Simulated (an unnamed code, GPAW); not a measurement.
# Y/Pt(100): work function by functional and basis, part 2 of 3

Wanted: work functions and dipole of Y/Pt(100).

GPAW 26.7.0 and the unnamed code; unnamed-code plane waves; slab in vacuum with a dipole correction, relaxation (the session's first sound run).

So far, upper work function (eV): step 2 (relaxation) 2.07.

### Step 3. Plane waves, PBE

The work function is the vacuum plateau of the electrostatic potential less the Fermi level; a dipole layer lets the two faces have plateaus of their own.

This step: GPAW, PAW setups; slab in vacuum (GPAW 26.7.0).

run.py

```python
import json
import numpy as np
from ase import Atoms
from gpaw import GPAW, PW

slab = Atoms(
    ['Pt', 'Pt', 'Pt', 'Pt', 'Pt', 'Pt', 'Pt', 'Pt', 'Pt', 'Pt', 'Pt', 'Pt', 'Pt', 'Pt', 'Pt', 'Pt', 'Y'],
    positions=[
        [1.38593, 1.38593, 9.00000],
        [0.00000, 0.00000, 10.96000],
        [1.38593, 1.38593, 13.01268],
        [-0.03111, -0.03111, 15.04263],
        [1.38593, 4.15779, 9.00000],
        [0.00000, 2.77186, 10.96000],
        [1.38593, 4.15779, 12.98373],
        [-0.03111, 2.80297, 15.04263],
        [4.15779, 1.38593, 9.00000],
        [2.77186, 0.00000, 10.96000],
        [4.15779, 1.38593, 12.98373],
        [2.80297, -0.03111, 15.04263],
        [4.15779, 4.15779, 9.00000],
        [2.77186, 2.77186, 10.96000],
        [4.15779, 4.15779, 12.94104],
        [2.80297, 2.80297, 15.04263],
        [1.38593, 1.38593, 16.85669]],
    cell=[[5.54372, 0.0, 0.0], [0.0, 5.54372, 0.0], [0.0, 0.0, 26.6863]],
    pbc=[True, True, False])

slab.calc = GPAW(mode=PW(400), xc='PBE', kpts={'size': (6, 6, 1), 'gamma': True},
                 occupations={'name': 'fermi-dirac', 'width': 0.1}, nbands='160%',
                 convergence={'density': 1e-05}, maxiter=200,
                 poissonsolver={'dipolelayer': 'xy'},
                 symmetry={'tolerance': 1e-3}, txt='slab.txt')
result = {}
energy = slab.get_potential_energy()
fermi = slab.calc.get_fermi_level()
v = slab.calc.get_electrostatic_potential().mean((0, 1)) - fermi
n = slab.calc.get_pseudo_density().mean((0, 1))
L = slab.cell[2, 2]
z = np.arange(len(v)) * L / len(v)
low, high = slab.positions[:, 2].min(), slab.positions[:, 2].max()
below, above = np.interp([low - 6.8, high + 6.8], z, v)
slopes = [np.interp(x, z, np.gradient(v, z)) for x in (low - 6.8, high + 6.8)]
eps = np.array([[slab.calc.get_eigenvalues(k, s) for k in range(len(slab.calc.get_ibz_k_points()))]
                for s in range(slab.calc.get_number_of_spins())]) - fermi
top, bottom = eps[eps < 0].max(), eps[eps > 0].min()
dipole = slab.get_dipole_moment()[2]
print(f'energy {energy:.4f} eV, Fermi level {fermi:.4f} eV, dipole {dipole:.5f} e A')
print(f'potential 6.8 A off the faces, from the Fermi level: lower {below:.4f} eV, upper {above:.4f} eV')
print(f'slope of the potential there: lower {slopes[0]:.5f}, upper {slopes[1]:.5f} eV/A')
print(f'nearest levels on the mesh: {top:.4f} and {bottom:.4f} eV')
print('magnetic moment', round(slab.get_magnetic_moment(), 3))
result.update(energy=energy, fermi=fermi, dipole=dipole, below=below, above=above, slopes=slopes, edges=[top, bottom],
              z=z.tolist(), v=v.tolist(), n=n.tolist(), positions=slab.positions.tolist(),
              forces=slab.get_forces(apply_constraint=False).tolist(), moments=slab.get_magnetic_moments().tolist())
json.dump(result, open('result.json', 'w'))
```

Launch:

```sh
> OMP_NUM_THREADS=1 OPENBLAS_NUM_THREADS=1 python run.py
```

Log:

```text
energy -103.3030 eV, Fermi level 1.2275 eV, dipole 0.60476 e A
potential 6.8 A off the faces, from the Fermi level: lower 5.6354 eV, upper 2.0739 eV
slope of the potential there: lower -0.00008, upper 0.00020 eV/A
nearest levels on the mesh: -0.0027 and 0.0002 eV
magnetic moment 0.0
```

Numbers from this step:

| Property | Result |
| --- | --- |
| dipole along the normal | 0.6048 e·Å |
| levels nearest the Fermi level on the mesh | -0.002668, 1.63e-4 eV from the Fermi level |
| upper work function | 2.074 eV |
| lower work function | 5.635 eV |

The electrostatic potential energy of an electron (without an applied field's), less the Fermi level, planar mean oscillates, so the rows of the table below give means over windows of 2.08 Å about each position, cut where the curve ends. Its maxima inside the range that stand out by 2 % of the span (Å: eV): 0.5: 5.64, 9.9: -2.59, 12.0: -2.09, 14.0: -1.54, 16.1: -0.387. Its minima: 9.0: -22.4, 11.0: -22.8, 13.0: -22.7, 15.1: -22.6, 16.9: -3.87.

The electrostatic potential energy of an electron (without an applied field's), less the Fermi level, planar mean by z; means over each step:

```csv
z (Å),"electrostatic potential energy of an electron (without an applied field's), less the Fermi level, planar mean (eV)"
1.04,5.48
3.12,5.64
5.20,5.63
7.28,3.92
9.36,-11.3
11.44,-11.5
13.52,-11.2
15.60,-9.89
17.68,-0.484
19.76,1.99
21.84,2.07
23.92,2.07
26.00,2.18
```

The pseudo valence density, planar mean oscillates, so the rows of the table below give means over windows of 1.92 Å about each position, cut where the curve ends. Its maxima inside the range that stand out by 2 % of the span (Å: e/Å³): 9.0: 2.08, 10.9: 2.06, 13.0: 2.08, 14.9: 2.01, 16.9: 0.314. Its minima: 10.0: 0.429, 12.0: 0.392, 14.1: 0.375, 16.2: 0.233.

Pseudo valence density, planar mean against z; means over each step:

z (Å), pseudo valence density, planar mean (e/Å³) and a bar:
```
     4.80       0.00 
     6.72       0.01 
     8.64       0.97 ###########################
    10.56       1.07 ##############################
    12.48       1.04 #############################
    14.40       1.00 ############################
    16.32       0.40 ###########
    18.24       0.03 #
    20.16       0.00 
    22.08       0.00
```

Force by atom:

```csv
atom,x (eV/Å),y (eV/Å),z (eV/Å),size
Pt1,0.000,0.000,-0.068,0.068
Pt2,0.093,0.093,0.087,0.157
Pt3,0.000,0.000,0.017,0.017
Pt4,0.016,0.016,-0.013,0.026
Pt5,0.000,0.000,-0.080,0.080
Pt6,0.093,-0.093,0.087,0.157
Pt7,0.000,0.000,0.012,0.012
Pt8,0.016,-0.016,-0.013,0.026
Pt9,0.000,0.000,-0.080,0.080
Pt10,-0.093,0.093,0.087,0.157
Pt11,0.000,0.000,0.012,0.012
Pt12,-0.016,0.016,-0.013,0.026
Pt13,0.000,0.000,-0.098,0.098
Pt14,-0.093,-0.093,0.087,0.157
Pt15,0.000,0.000,0.022,0.022
Pt16,-0.016,-0.016,-0.013,0.026
Y17,0.000,0.000,-0.038,0.038
```

The potential is flat to 2.0e-4 eV/Å where it is read, so the vacuum is wide enough. The geometry is the other program's minimum; here the largest force on a free atom is 0.038 eV/Å.

### Step 4. Self-consistent run: xc = "revPBE"

The same geometry under revPBE, to see how far the functional moves the levels against the vacuum.

Edit run.py of step 3 so:

```diff
@@ -28,3 +28,3 @@
 
-slab.calc = GPAW(mode=PW(400), xc='PBE', kpts={'size': (6, 6, 1), 'gamma': True},
+slab.calc = GPAW(mode=PW(400), xc='revPBE', kpts={'size': (6, 6, 1), 'gamma': True},
                  occupations={'name': 'fermi-dirac', 'width': 0.1}, nbands='160%',
```

Log:

```text
energy -95.1814 eV, Fermi level 1.3456 eV, dipole 0.60653 e A
potential 6.8 A off the faces, from the Fermi level: lower 5.4922 eV, upper 1.9202 eV
slope of the potential there: lower -0.00008, upper 0.00029 eV/A
nearest levels on the mesh: -0.0038 and 0.0006 eV
magnetic moment 0.0
```

This step gave:

* dipole along the normal: 0.6065 e·Å
* levels nearest the Fermi level on the mesh: -0.003774, 6.28e-4 eV from the Fermi level
* upper work function: 1.920 eV
* lower work function: 5.492 eV

The electrostatic potential energy of an electron (without an applied field's), less the Fermi level, planar mean oscillates, so the rows of the table below give means over windows of 2.08 Å about each position, cut where the curve ends. Its maxima inside the range that stand out by 2 % of the span (Å: eV): 0.5: 5.49, 9.9: -2.66, 12.0: -2.15, 14.0: -1.61, 16.1: -0.465. Its minima: 9.0: -22.4, 11.0: -22.9, 13.0: -22.7, 15.1: -22.7, 16.9: -3.98.

Table of electrostatic potential energy of an electron (without an applied field's), less the Fermi level, planar mean by z; means over each step:

```csv
z (Å),"electrostatic potential energy of an electron (without an applied field's), less the Fermi level, planar mean (eV)"
1.04,5.33
3.12,5.49
5.20,5.49
7.28,3.79
9.36,-11.4
11.44,-11.6
13.52,-11.2
15.60,-9.95
17.68,-0.626
19.76,1.83
21.84,1.92
23.92,1.92
26.00,2.03
```

The pseudo valence density, planar mean oscillates, so the rows of the table below give means over windows of 1.92 Å about each position, cut where the curve ends. Its maxima inside the range that stand out by 2 % of the span (Å: e/Å³): 9.0: 2.09, 10.9: 2.06, 13.0: 2.08, 14.9: 2.01, 16.9: 0.314. Its minima: 10.0: 0.429, 12.0: 0.392, 14.1: 0.375, 16.2: 0.233.

Pseudo valence density, planar mean against z; means over each step:

```csv
z (Å),"pseudo valence density, planar mean (e/Å³)"
4.80,6.3e-5
6.72,0.0136
8.64,0.970
10.56,1.07
12.48,1.04
14.40,0.999
16.32,0.401
18.24,0.0341
20.16,5.8e-4
22.08,3.2e-5
```

Force by atom:

```csv
atom,x (eV/Å),y (eV/Å),z (eV/Å),size
Pt1,0.000,0.000,-0.241,0.241
Pt2,0.095,0.095,0.103,0.169
Pt3,0.000,0.000,0.019,0.019
Pt4,0.007,0.007,0.090,0.091
Pt5,0.000,0.000,-0.252,0.252
Pt6,0.095,-0.095,0.103,0.169
Pt7,0.000,0.000,0.016,0.016
Pt8,0.007,-0.007,0.090,0.091
Pt9,0.000,0.000,-0.252,0.252
Pt10,-0.095,0.095,0.103,0.169
Pt11,0.000,0.000,0.016,0.016
Pt12,-0.007,0.007,0.090,0.091
Pt13,0.000,0.000,-0.270,0.270
Pt14,-0.095,-0.095,0.103,0.169
Pt15,0.000,0.000,0.033,0.033
Pt16,-0.007,-0.007,0.090,0.091
Y17,0.000,0.000,0.161,0.161
```

The upper face's work function is 1.920 eV, against 2.074 eV in the first plane-wave PBE run at this geometry.

### Step 5. Self-consistent run: xc = "LDA"

The same geometry under LDA, to see how far the functional moves the levels against the vacuum.

Edit run.py of step 4 so:

```diff
@@ -28,3 +28,3 @@
 
-slab.calc = GPAW(mode=PW(400), xc='revPBE', kpts={'size': (6, 6, 1), 'gamma': True},
+slab.calc = GPAW(mode=PW(400), xc='LDA', kpts={'size': (6, 6, 1), 'gamma': True},
                  occupations={'name': 'fermi-dirac', 'width': 0.1}, nbands='160%',
```

Log:

```text
energy -124.7403 eV, Fermi level 0.8983 eV, dipole 0.62530 e A
potential 6.8 A off the faces, from the Fermi level: lower 6.0167 eV, upper 2.3344 eV
slope of the potential there: lower -0.00008, upper 0.00011 eV/A
nearest levels on the mesh: -0.0033 and 0.0059 eV
magnetic moment 0.0
```

This step gave:

* dipole along the normal: 0.6253 e·Å
* levels nearest the Fermi level on the mesh: -0.003316, 0.005868 eV from the Fermi level
* upper work function: 2.334 eV
* lower work function: 6.017 eV

Table of electrostatic potential energy of an electron (without an applied field's), less the Fermi level, planar mean by z:

```csv
z (Å),"electrostatic potential energy of an electron (without an applied field's), less the Fermi level, planar mean (eV)"
0.0,4.18
0.5,6.02
1.0,6.02
1.5,6.02
2.0,6.02
2.5,6.02
3.0,6.02
3.5,6.02
4.0,6.02
4.5,6.02
5.0,6.02
5.5,6.01
6.0,6.00
6.5,5.96
7.0,5.78
7.5,5.03
8.0,1.91
8.5,-9.57
9.0,-22.0
9.5,-10.2
10.0,-2.24
10.5,-11.9
11.0,-22.5
11.5,-9.31
12.0,-1.81
12.5,-11.1
13.0,-22.4
13.5,-9.81
14.0,-1.17
14.5,-8.83
15.0,-22.0
15.5,-11.5
16.0,-0.643
16.5,-1.57
17.0,-3.30
17.5,-0.168
18.0,1.46
18.5,1.98
19.0,2.18
19.5,2.27
20.0,2.31
20.5,2.32
21.0,2.33
21.5,2.33
22.0,2.33
22.5,2.33
23.0,2.33
23.5,2.33
24.0,2.33
24.5,2.33
25.0,2.33
25.5,2.33
26.0,2.33
26.5,3.20
```

The upper face's work function is 2.334 eV, against 2.074 eV in the first plane-wave PBE run at this geometry.

### Step 6. Self-consistent run: xc = "vdW-DF2"

The same geometry under vdW-DF2, to see how far the functional moves the levels against the vacuum (the van der Waals functionals take revPBE setups).

Edit run.py of step 5 so:

```diff
@@ -28,3 +28,3 @@
 
-slab.calc = GPAW(mode=PW(400), xc='LDA', kpts={'size': (6, 6, 1), 'gamma': True},
+slab.calc = GPAW(mode=PW(400), xc='vdW-DF2', kpts={'size': (6, 6, 1), 'gamma': True},
                  occupations={'name': 'fermi-dirac', 'width': 0.1}, nbands='160%',
```

Log:

```text
energy -2703.6377 eV, Fermi level 0.9980 eV, dipole 0.53695 e A
potential 6.8 A off the faces, from the Fermi level: lower 5.9308 eV, upper 2.7685 eV
slope of the potential there: lower -0.00010, upper 0.00035 eV/A
nearest levels on the mesh: -0.0000 and 0.0065 eV
magnetic moment 0.0
```

Numbers from this step:

```
dipole along the normal                    : 0.5369 e·Å
levels nearest the Fermi level on the mesh : -1.10e-5, 0.006500 eV from the Fermi level
upper work function                        : 2.769 eV
lower work function                        : 5.931 eV
```

The upper face's work function is 2.769 eV, against 2.074 eV in the first plane-wave PBE run at this geometry.

### Step 7. Real-space grid: mode = "fd"

A real-space grid is a second complete basis, so it checks the plane-wave result.

Edit run.py of step 6 so:

```diff
@@ -3,3 +3,3 @@
 from ase import Atoms
-from gpaw import GPAW, PW
+from gpaw import GPAW
 
@@ -28,3 +28,3 @@
 
-slab.calc = GPAW(mode=PW(400), xc='vdW-DF2', kpts={'size': (6, 6, 1), 'gamma': True},
+slab.calc = GPAW(mode='fd', h=0.18, xc='PBE', kpts={'size': (6, 6, 1), 'gamma': True},
                  occupations={'name': 'fermi-dirac', 'width': 0.1}, nbands='160%',
```

Log:

```text
energy -104.0831 eV, Fermi level -3.8539 eV, dipole 0.60469 e A
potential 6.8 A off the faces, from the Fermi level: lower 5.6341 eV, upper 2.0736 eV
slope of the potential there: lower -0.00000, upper 0.00015 eV/A
nearest levels on the mesh: -0.0029 and 0.0004 eV
magnetic moment 0.0
```

This step gave:

| Quantity | Value |
| --- | --- |
| dipole along the normal | 0.6047 e·Å |
| levels nearest the Fermi level on the mesh | -0.002867, 3.53e-4 eV from the Fermi level |
| upper work function | 2.074 eV |
| lower work function | 5.634 eV |

The upper face's work function is 2.074 eV, against 2.074 eV in the first plane-wave PBE run at this geometry.

### Step 8. Result by level

The runs compared:

```csv
no.,run,upper work function (eV),lower work function (eV)
1,pw,2.074,5.635
2,revPBE,1.920,5.492
3,LDA,2.334,6.017
4,vdW DF2,2.769,5.931
5,fd,2.074,5.634
```

[end of part 2 of 3]

[Logs are printed without paths, hosts, clocks, repeated set-up lines and the standing remarks that a program may print on its own settings, such as how far it seeks lower states.]

[Hosts, paths, dates, database ids (printed as entryN), source tags and the programs' standing remarks are cut or masked in the printed files.]
